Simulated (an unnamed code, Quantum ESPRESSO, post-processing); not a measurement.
## Ballistic transmission: Ru chain with one Si atom in line

The cell holds 15 atoms: 14 Ru and 1 Si. Its edges and angles: a = 7.500 Å, b = 7.500 Å, c = 33.646 Å, α = 90.0°, β = 90.0°, γ = 90.0°. Regions: left lead, 7 atoms (7 Ru); channel, 1 atom (1 Si); right lead, 7 atoms (7 Ru). Vacuum lies along a and b. The structure is stacked along c, and the current runs across the ab planes.

```
method                                                     : plane-wave DFT, PBE, GBRV ultrasoft pseudopotentials (and 3 further levels or steps)
program                                                    : Quantum ESPRESSO 7.5, the unnamed code and post-processing
settings of one run                                        : cutoff 34 Ry, smearing, Marzari-Vanderbilt smearing, smearing width 0.01 Ry, SCF threshold 1.00e-7 Ry, gbrv-pbe-1.5 potentials, 1×1×3 k-mesh, mpi ranks 4, pools 1, omp threads 1
notes                                                      : The program’s warnings: large negative density. pwcond’s lead, cut out of the junction cell, has fewer channels than the unnamed code’s near -1.7 eV, so its T is in doubt there. The geometry is as built, not relaxed, and the leads are short. The chain ran without spin polarisation; chains of d metals can be magnetic.
conductance from T at the Fermi level, a cell (G₀ = 2e²/h) : 2.65 G₀
lead channels per spin                                     : 6.00
the same conductance by unnamed                            : 2.58 G₀
```

The junction conducts 2.65 G₀ a cell at the Fermi level (PBE, GBRV ultrasoft). At the Fermi level the junction passes 44 % of what the leads offer.

Measured cost of this study's runs, whether or not they are used above (PBE, SiRu14, 15 atoms), on shared hosts:

| program | run | k-mesh | cutoff | hardware | wall time |
| --- | --- | --- | --- | --- | --- |
| unnamed code | SCF and transmission | 1×1×4 | 420 eV | 4 threads of Arm Neoverse V1 | 51 s |

Each time is that of one step. Some steps read the files of earlier runs, which need not all be listed here.

[Logs are printed without paths, hosts, clocks, repeated set-up lines and the standing remarks that a program may print on its own settings, such as how far it seeks lower states.]

[Hosts, paths, dates, database ids (printed as entryN), source tags and the programs' standing remarks are cut or masked in the printed files.]

[Maps of the electrostatic potential energy from the unnamed code leave out the sawtooth potential of an applied field or a dipole correction, so their vacuum need not be flat; planar profiles and work functions include it.]
